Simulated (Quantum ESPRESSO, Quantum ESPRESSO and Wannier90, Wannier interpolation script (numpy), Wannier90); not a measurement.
## 1T MnS2 monolayer: anomalous Hall and Nernst conductivities from Wannier functions

Wanted: a Wannier model of 1T MnS2 monolayer with spin–orbit coupling, checked against the run, and its Hall response.

Program: Quantum ESPRESSO and Wannier90. Level of theory: PBE with U = 4 eV on Mn, plane waves, spinors with spin–orbit coupling; Wannier interpolation. Results are calculated unless marked as measured.

### Step 1. The structure

The cell holds 3 atoms: 1 Mn and 2 S. Cell: a = 3.348 Å, b = 3.348 Å, c = 15.820 Å, α = 90.0°, β = 90.0°, γ = 120.0°. own sheet built from covalent radii, 13 A of vacuum; start for a relaxation. Vacuum lies along c.

 

### Step 2. Coarse relaxation

The built sheet is only a guess, so atoms and in-plane cell are relaxed first, cheaply: no spin–orbit coupling and a coarse mesh. The height of the cell is held.

Input file relax.in:

```
&control
  calculation = 'vc-relax', prefix = 'w', outdir = './tmp', pseudo_dir = './pseudo', forc_conv_thr = 2e-03, etot_conv_thr = 1e-5, nstep = 45
/
&system
  ibrav = 0, nat = 3, ntyp = 2
  ecutwfc = 86
  occupations = 'smearing', smearing = 'fd', degauss = 0.003675
  nspin = 2
  starting_magnetization(1) = 0.400
/
&electrons
  conv_thr = 1e-09, mixing_beta = 0.4, electron_maxstep = 100
/
&ions
/
&cell
  cell_dofree = '2Dxy', press_conv_thr = 2.0
/
CELL_PARAMETERS angstrom
 3.3476800000 0.0000000000 0.0000000000
 -1.6738400000 2.8991760000 0.0000000000
 0.0000000000 0.0000000000 15.8200000000
ATOMIC_SPECIES
 Mn 1.0 Mn.upf
 S 1.0 S.upf
ATOMIC_POSITIONS crystal
 Mn 0.0000000000 0.0000000000 0.5000000000
 S 0.3333333300 0.6666666700 0.5889949700
 S 0.6666666700 0.3333333300 0.4110050300
K_POINTS automatic
 6 6 1 0 0 0
HUBBARD ortho-atomic
 U Mn-3d 4.0
```

Started as:

```console
$ OMP_NUM_THREADS=1 mpirun -n 4 pw.x -nk 4 -in relax.in > relax.out
```

The log of the run:

```text
[excerpt: banner, timings and solver notes left out]
Program PWSCF v.7.5 starts
     bravais-lattice index     =            0
     lattice parameter (alat)  =       6.3262  a.u.
     unit-cell volume          =    1036.1475 (a.u.)^3
     number of atoms/cell      =            3
     number of atomic types    =            2
     number of electrons       =        27.00
     number of Kohn-Sham states=           18
[...]
Called by h_psi:
                                        0.00s GPU  (    1839 calls)
     General routines
     Parallel routines
     Hubbard U routines
=------------------------------------------------------------------------------=
   JOB DONE.
=------------------------------------------------------------------------------=
=------------------------------------------------------------------------------=
   JOB DONE.
=------------------------------------------------------------------------------=
[key lines of the parts left out:]
!    total energy              =    -261.94916145 Ry
total magnetization       =     3.00 Bohr mag/cell
the Fermi energy is    -1.1539 ev
convergence has been achieved in  15 iterations
```

The job ended after 5.1 min (4 MPI ranks of Arm Neoverse V1, shared host).

Over 10 geometries the lattice constant goes from 3.348 to 3.474 Å and the thickness between the outer atoms from 2.82 to 2.65 Å; the total force ends at 0.0016 eV/Å.

### Step 3. Relaxation

A finer mesh and a tighter force limit finish the relaxation; a new start also renews the basis for the changed cell.

Input file relax.in:

```
&control
  calculation = 'vc-relax', prefix = 'w', outdir = './tmp', pseudo_dir = './pseudo', forc_conv_thr = 4e-04, etot_conv_thr = 1e-5, nstep = 45
/
&system
  ibrav = 0, nat = 3, ntyp = 2
  ecutwfc = 86
  occupations = 'smearing', smearing = 'fd', degauss = 0.003675
  nspin = 2
  starting_magnetization(1) = 0.400
/
&electrons
  conv_thr = 1e-09, mixing_beta = 0.4, electron_maxstep = 100
/
&ions
/
&cell
  cell_dofree = '2Dxy', press_conv_thr = 0.5
/
CELL_PARAMETERS angstrom
 3.4740076585 0.0000000000 0.0000000000
 -1.7370038293 3.0085788852 0.0000000000
 0.0000000000 0.0000000000 15.8200000000
ATOMIC_SPECIES
 Mn 1.0 Mn.upf
 S 1.0 S.upf
ATOMIC_POSITIONS crystal
 Mn -0.0000000000 -0.0000000000 0.5000000000
 S 0.3333333333 0.6666666667 0.5838088898
 S 0.6666666667 0.3333333333 0.4161911102
K_POINTS automatic
 7 7 1 0 0 0
HUBBARD ortho-atomic
 U Mn-3d 4.0
```

The log of the run:

```text
[excerpt: banner, timings and solver notes left out]
[banner, memory and clock lines left out]
     bravais-lattice index     =            0
     lattice parameter (alat)  =       6.5649  a.u.
     unit-cell volume          =    1115.8229 (a.u.)^3
     number of atoms/cell      =            3
     number of atomic types    =            2
     number of electrons       =        27.00
[...]
total   stress  (Ry/bohr**3)                   (kbar)     P=       -0.24
   0.00000175   0.00000000  -0.00000000            0.26        0.00       -0.00
   0.00000000   0.00000175  -0.00000000            0.00        0.26       -0.00
  -0.00000000  -0.00000000  -0.00000847           -0.00       -0.00       -1.25
     XML data file, charge density, pseudopotentials, collected wavefunctions
                                        0.00s GPU  (    1660 calls)
     Hubbard U routines
     Hubbard U routines
[key lines of the parts left out:]
!    total energy              =    -261.95054039 Ry
total magnetization       =     3.00 Bohr mag/cell
the Fermi energy is    -1.2887 ev
convergence has been achieved in  15 iterations
```

The job ended after 4.7 min (4 MPI ranks).

Over 10 geometries the lattice constant goes from 3.474 to 3.498 Å and the thickness between the outer atoms from 2.65 to 2.64 Å; the total force ends at 0.0022 eV/Å.

### Step 4. The state with spin–orbit coupling

Anomalous and spin Hall currents need spin–orbit coupling here, so the states are spinors from the start. The run fixes the density and the energy scale for the windows of the Wannier step. With the coupling on, the direction of the moments lowers the symmetry and decides which components may be finite.

Starting order: parallel moments, majority spin along (0.00, 0.00, 1.00).

Input file scf.in:

```
&control
  calculation = 'scf', prefix = 'w', outdir = './tmp', pseudo_dir = './pseudo'
/
&system
  ibrav = 0, nat = 3, ntyp = 2
  ecutwfc = 66
  occupations = 'smearing', smearing = 'mv', degauss = 0.009996
  nbnd = 39
  noncolin = .true., lspinorb = .true.
  starting_magnetization(1) = 0.400, angle1(1) = 0.0000, angle2(1) = 0.0000
/
&electrons
  conv_thr = 1e-09, mixing_beta = 0.4, mixing_mode = 'plain', electron_maxstep = 100
/
CELL_PARAMETERS angstrom
 3.49775480 0.00000000 0.00000000
 -1.74887740 3.02914451 0.00000000
 0.00000000 0.00000000 15.82000000
ATOMIC_SPECIES
 Mn 1.0 Mn.upf
 S 1.0 S.upf
ATOMIC_POSITIONS crystal
 Mn 0.00000000 0.00000000 0.50000000
 S 0.33333333 0.66666667 0.58333986
 S 0.66666667 0.33333333 0.41666014
K_POINTS automatic
 7 7 1 0 0 0
HUBBARD ortho-atomic
 U Mn-3d 4.0
```

Started as:

```console
$ OMP_NUM_THREADS=1 mpirun -n 4 pw.x -nk 4 -in scf.in > scf.out
```

The log of the run:

```text
[excerpt: banner, timings and solver notes left out]
[banner, memory and clock lines left out]
     bravais-lattice index     =            0
     lattice parameter (alat)  =       6.6098  a.u.
     unit-cell volume          =    1131.1298 (a.u.)^3
     number of atoms/cell      =            3
     number of atomic types    =            2
     number of electrons       =        27.00
     number of Kohn-Sham states=           39
     kinetic-energy cutoff     =      66.0000  Ry
     charge density cutoff     =     264.0000  Ry
     scf convergence threshold =      1.0E-09
     mixing beta               =       0.4000
     number of iterations used =            8  plain     mixing
     Exchange-correlation= PBE
                           (   1   4   3   4   0   0   0)
     Noncollinear calculation with spin-orbit
     Hubbard projectors: ortho-atomic
     Hubbard parameters of DFT+U (Dudarev formulation) in eV:
     U(Mn-3d) =  4.0000
     Internal variables: lda_plus_u =T, lda_plus_u_kind = 0
     Internal variables: orbital_resolved =F, hub_pot_fix =F, apply_U = F
     celldm(1)=   6.609799  celldm(2)=   0.000000  celldm(3)=   0.000000
     celldm(4)=   0.000000  celldm(5)=   0.000000  celldm(6)=   0.000000
     crystal axes: (cart. coord. in units of alat)
               a(1) = (   1.000000   0.000000   0.000000 )
               a(2) = (  -0.500000   0.866025   0.000000 )
               a(3) = (   0.000000   0.000000   4.522901 )
     reciprocal axes: (cart. coord. in units 2 pi/alat)
               b(1) = (  1.000000  0.577350 -0.000000 )
               b(2) = (  0.000000  1.154701  0.000000 )
               b(3) = (  0.000000 -0.000000  0.221097 )
     PseudoPot. # 1 for Mn read from file:
     ./pseudo/Mn.upf
     Pseudo is Norm-conserving + core correction, Zval = 15.0
     Generated using ONCVPSP code by D. R. Hamann
     PseudoPot. # 2 for S  read from file:
     ./pseudo/S.upf
     Pseudo is Norm-conserving + core correction, Zval =  6.0
     Generated using ONCVPSP code by D. R. Hamann
     atomic species   valence    mass     pseudopotential
     Mn               15.00     1.00000     Mn( 1.00)
     S                 6.00     1.00000     S ( 1.00)
     12 Sym. Ops., with inversion, found
   Cartesian axes
     site n.     atom                  positions (alat units)
         1        Mn     tau(   1) = (   0.0000000   0.0000000   2.2614507  )
[... cut ...]
          k = 0.1429 0.2474 0.0000 ( 10277 PWs)   bands (ev):
   -83.4624 -79.5932 -52.7648 -52.3699 -51.8453 -48.4845 -48.0716 -47.7298
   -14.6062 -14.2465 -13.5234 -13.1713  -7.2577  -7.0942  -6.6005  -6.5273
    -6.1446  -5.1522  -4.9640  -4.3924  -3.9022  -3.8706  -2.9294  -2.8263
    -2.7546  -2.2790  -1.8079  -0.7972  -0.7177   1.3383   1.4141   1.6273
     1.7325   1.9977   4.8449   4.8494   5.0399   5.0783   5.8911
          k = 0.1429 0.4124 0.0000 ( 10249 PWs)   bands (ev):
   -83.4622 -79.5928 -52.7674 -52.3692 -51.8483 -48.4879 -48.0707 -47.7338
   -14.0270 -13.6420 -13.3921 -13.1172  -7.4675  -6.8287  -6.7562  -6.2138
    -5.9053  -5.7806  -5.3643  -4.8592  -4.2339  -4.1116  -3.8924  -3.4697
    -3.3402  -2.7568  -2.5082  -0.9738  -0.5136   1.1960   1.3533   1.7622
     2.1046   2.1744   4.9274   5.1777   5.7791   5.9835   6.1399
          k = 0.1429 0.5774 0.0000 ( 10212 PWs)   bands (ev):
   -83.4621 -79.5926 -52.7682 -52.3690 -51.8494 -48.4891 -48.0704 -47.7352
   -13.6273 -13.4344 -13.2250 -13.1894  -7.6877  -6.8308  -6.6865  -6.3157
    -6.0192  -5.5068  -5.5015  -4.9860  -4.9619  -4.2265  -3.7923  -3.4395
    -3.3801  -3.3233  -3.0337  -0.7606  -0.5759   1.0959   1.4173   1.7892
     2.2368   2.2897   4.6664   5.1267   5.9015   5.9380   6.5912
          k = 0.2857 0.4949 0.0000 ( 10218 PWs)   bands (ev):
   -83.4620 -79.5926 -52.7687 -52.3689 -51.8499 -48.4896 -48.0703 -47.7357
   -13.5962 -13.3755 -13.2318 -13.1045  -7.3288  -7.1459  -6.6434  -5.9406
    -5.8741  -5.6631  -5.4429  -5.3981  -5.0323  -4.2603  -4.0248  -3.7987
    -3.5422  -3.2309  -3.1703  -1.1435  -0.6673   1.3638   1.4895   1.7853
     1.9888   2.1146   5.3546   5.8401   6.2138   6.2885   7.1849
     the Fermi energy is    -1.2575 ev
!    total energy              =    -261.86783379 Ry
     estimated scf accuracy    <          4.7E-10 Ry
     smearing contrib. (-TS)   =      -0.00007485 Ry
     internal energy E=F+TS    =    -261.86775895 Ry
     The total energy is F=E-TS. E is the sum of the following terms:
     one-electron contribution =    -863.43434142 Ry
     hartree contribution      =     432.44040604 Ry
     xc contribution           =     -49.19398989 Ry
     ewald contribution        =     218.19628274 Ry
     Hubbard energy            =       0.12388359 Ry
     total magnetization       =    -0.00     0.00     3.00 Bohr mag/cell
     absolute magnetization    =     4.93 Bohr mag/cell
     convergence has been achieved in  14 iterations
     XML data file, charge density, pseudopotentials, collected wavefunctions
                                        0.00s GPU  (     142 calls)
     Hubbard U routines
Note: The following floating-point exceptions are signalling: IEEE_UNDERFLOW_FLAG
Note: The following floating-point exceptions are signalling: IEEE_UNDERFLOW_FLAG
Note: The following floating-point exceptions are signalling: IEEE_UNDERFLOW_FLAG
Note: The following floating-point exceptions are signalling: IEEE_UNDERFLOW_FLAG
Note: The following floating-point exceptions are signalling: IEEE_UNDERFLOW_FLAG
Note: The following floating-point exceptions are signalling: IEEE_UNDERFLOW_FLAG
Note: The following floating-point exceptions are signalling: IEEE_UNDERFLOW_FLAG
```

Wall time 56 s (4 MPI ranks).

This step gave:

```
Fermi energy           : -1.258 eV
magnetization          : 0, 0, 3 μB
absolute magnetization : 4.93 μB
```

Spin moment in the sphere by atom:

| atom | x (μB) | y (μB) | z (μB) | size |
| --- | --- | --- | --- | --- |
| Mn1 | 0.00 | 0.00 | 3.69 | 3.69 |
| S2 | 0.00 | 0.00 | -0.35 | 0.35 |
| S3 | 0.00 | 0.00 | -0.35 | 0.35 |

The run ends ferromagnetic, in the typed pattern.

### Step 5. States along a path

A path that lies mostly off the mesh serves as the test of the interpolation.

Input file bands.in:

```
&control
  calculation = 'bands', prefix = 'w', outdir = './tmp', pseudo_dir = './pseudo', verbosity = 'low'
/
&system
  ibrav = 0, nat = 3, ntyp = 2
  ecutwfc = 66
  occupations = 'smearing', smearing = 'mv', degauss = 0.009996
  nbnd = 39
  noncolin = .true., lspinorb = .true.
  starting_magnetization(1) = 0.400, angle1(1) = 0.0000, angle2(1) = 0.0000
/
&electrons
  conv_thr = 1e-09, mixing_beta = 0.4, mixing_mode = 'plain', electron_maxstep = 100, diago_full_acc = .true.
/
CELL_PARAMETERS angstrom
 3.49775480 0.00000000 0.00000000
 -1.74887740 3.02914451 0.00000000
 0.00000000 0.00000000 15.82000000
ATOMIC_SPECIES
 Mn 1.0 Mn.upf
 S 1.0 S.upf
ATOMIC_POSITIONS crystal
 Mn 0.00000000 0.00000000 0.50000000
 S 0.33333333 0.66666667 0.58333986
 S 0.66666667 0.33333333 0.41666014
K_POINTS crystal_b
4
 0.00000000 0.00000000 0.00000000 10
 0.50000000 -0.00000000 0.00000000 10
 0.33333333 0.33333333 0.00000000 10
 0.00000000 0.00000000 0.00000000 10
HUBBARD ortho-atomic
 U Mn-3d 4.0
```

Started as:

```console
$ OMP_NUM_THREADS=1 mpirun -n 4 pw.x -nk 4 -in bands.in > bands.out
```

The log of the run:

```text
[excerpt: banner, timings and solver notes left out]
[banner, memory and clock lines left out]
     bravais-lattice index     =            0
     lattice parameter (alat)  =       6.6098  a.u.
     unit-cell volume          =    1131.1298 (a.u.)^3
     number of atoms/cell      =            3
     number of atomic types    =            2
     number of electrons       =        27.00
     number of Kohn-Sham states=           39
     kinetic-energy cutoff     =      66.0000  Ry
     charge density cutoff     =     264.0000  Ry
     Exchange-correlation= PBE
[...]
0.00s GPU  (     548 calls)
     Hubbard U routines
Note: The following floating-point exceptions are signalling: IEEE_UNDERFLOW_FLAG
Note: The following floating-point exceptions are signalling: IEEE_UNDERFLOW_FLAG
Note: The following floating-point exceptions are signalling: IEEE_UNDERFLOW_FLAG
Note: The following floating-point exceptions are signalling: IEEE_UNDERFLOW_FLAG
Note: The following floating-point exceptions are signalling: IEEE_UNDERFLOW_FLAG
Note: The following floating-point exceptions are signalling: IEEE_UNDERFLOW_FLAG
Note: The following floating-point exceptions are signalling: IEEE_UNDERFLOW_FLAG
```

Run time: 2.5 min. Hardware: 4 MPI ranks; 9.9 min of CPU time.

### Step 6. States on the Wannier mesh

This interface needs every point of a uniform mesh, without symmetry, and many empty states for the outer window.

Input file nscf.in:

```
&control
  calculation = 'nscf', prefix = 'w', outdir = './tmp', pseudo_dir = './pseudo', verbosity = 'low'
/
&system
  ibrav = 0, nat = 3, ntyp = 2
  ecutwfc = 66
  occupations = 'smearing', smearing = 'mv', degauss = 0.009996
  nbnd = 102
  noncolin = .true., lspinorb = .true.
  starting_magnetization(1) = 0.400, angle1(1) = 0.0000, angle2(1) = 0.0000
  nosym = .true., noinv = .true.
/
&electrons
  conv_thr = 1e-09, mixing_beta = 0.4, mixing_mode = 'plain', electron_maxstep = 100, diago_full_acc = .true.
/
CELL_PARAMETERS angstrom
 3.49775480 0.00000000 0.00000000
 -1.74887740 3.02914451 0.00000000
 0.00000000 0.00000000 15.82000000
ATOMIC_SPECIES
 Mn 1.0 Mn.upf
 S 1.0 S.upf
ATOMIC_POSITIONS crystal
 Mn 0.00000000 0.00000000 0.50000000
 S 0.33333333 0.66666667 0.58333986
 S 0.66666667 0.33333333 0.41666014
K_POINTS crystal
25
 0.0000000000 0.0000000000 0.0000000000 0.04000000
 0.0000000000 0.2000000000 0.0000000000 0.04000000
 0.0000000000 0.4000000000 0.0000000000 0.04000000
 ... (the rest of the uniform mesh)
HUBBARD ortho-atomic
 U Mn-3d 4.0
```

Started as:

```console
$ OMP_NUM_THREADS=1 mpirun -n 4 pw.x -nk 4 -in nscf.in > nscf.out
```

The log of the run:

```text
[excerpt: banner, timings and solver notes left out]
[banner, memory and clock lines left out]
     bravais-lattice index     =            0
     lattice parameter (alat)  =       6.6098  a.u.
     unit-cell volume          =    1131.1298 (a.u.)^3
     number of atoms/cell      =            3
     number of atomic types    =            2
     number of electrons       =        27.00
     number of Kohn-Sham states=          102
     kinetic-energy cutoff     =      66.0000  Ry
     charge density cutoff     =     264.0000  Ry
[...]
Hubbard U routines
Note: The following floating-point exceptions are signalling: IEEE_UNDERFLOW_FLAG
Note: The following floating-point exceptions are signalling: IEEE_UNDERFLOW_FLAG
Note: The following floating-point exceptions are signalling: IEEE_UNDERFLOW_FLAG
Note: The following floating-point exceptions are signalling: IEEE_UNDERFLOW_FLAG
Note: The following floating-point exceptions are signalling: IEEE_UNDERFLOW_FLAG
Note: The following floating-point exceptions are signalling: IEEE_UNDERFLOW_FLAG
Note: The following floating-point exceptions are signalling: IEEE_UNDERFLOW_FLAG
[key lines of the parts left out:]
the Fermi energy is    -1.3097 ev
```

Wall time 7.5 min (4 MPI ranks); 30 min of CPU time.

### Step 7. The interface to Wannier90

Overlaps between neighbouring points give spreads and the position operator; the spin matrices serve the spin current.

Input file pw2wan.in:

```
&inputpp
  outdir = './tmp', prefix = 'w', seedname = 'w'
  write_mmn = .true., write_amn = .true., write_spn = .true., spn_formatted = .true.
/
```

Started as:

```console
$ OMP_NUM_THREADS=1 mpirun -n 4 pw2wannier90.x -in pw2wan.in > pw2wannier90.out
```

The log of the run:

```text
[excerpt: banner, timings and solver notes left out]
[banner, memory and clock lines left out]
     Reading nscf_save data
     ./tmp/w.save/
     IMPORTANT: XC functional enforced from input :
     Exchange-correlation= PBE
                           (   1   4   3   4   0   0   0)
     Any further DFT definition will be discarded
     Please, verify this is what you really want
     Reading collected, re-writing distributed wavefunctions
      Spin CASE ( non-collinear )
  Wannier mode is: standalone
  -----------------
  *** Reading nnkp
  -----------------
[...]
0.000000    0.000000    2.261451  2  1  1    1.000000
[... cut ...]
  *** Compute  A projections
  Number of local k points =       25
  AMN calculated
  ---------------
  *** Compute  M
  ---------------
  Number of local k points =       25
  MMN calculated
  ------------------
  *** Compute  Spin
  ------------------
  Number of local k points =       25
  SPIN calculated
  *** Orbital terms are not computed
  *** SHC terms are not computed
  ----------------
  *** Write bands
  ----------------
  *** Plot info is not printed
  *** Parity info is not printed
  ------------
  *** Stop pp
  ------------
     Internal routines:
     Internal routines:
```

Elapsed: 47 s, on 4 MPI ranks.

(Part 1 of 2 ends here.)

[Logs and program files are shortened in this print: banners, set-up blocks, solver, clock and traceback lines can be left out without a mark of their own.]

[Logs are printed without paths, hosts, clocks, repeated set-up lines and the standing remarks that a program may print on its own settings, such as how far it seeks lower states.]

[Hosts, paths, dates, database ids (printed as entryN), source tags and the programs' standing remarks are cut or masked in the printed files.]

[Where a cell is said to come from a database of computed structures, the database is the Materials Project.]

[Lattice constants of own cells that a recipe calls measured were typed without a cited source.]
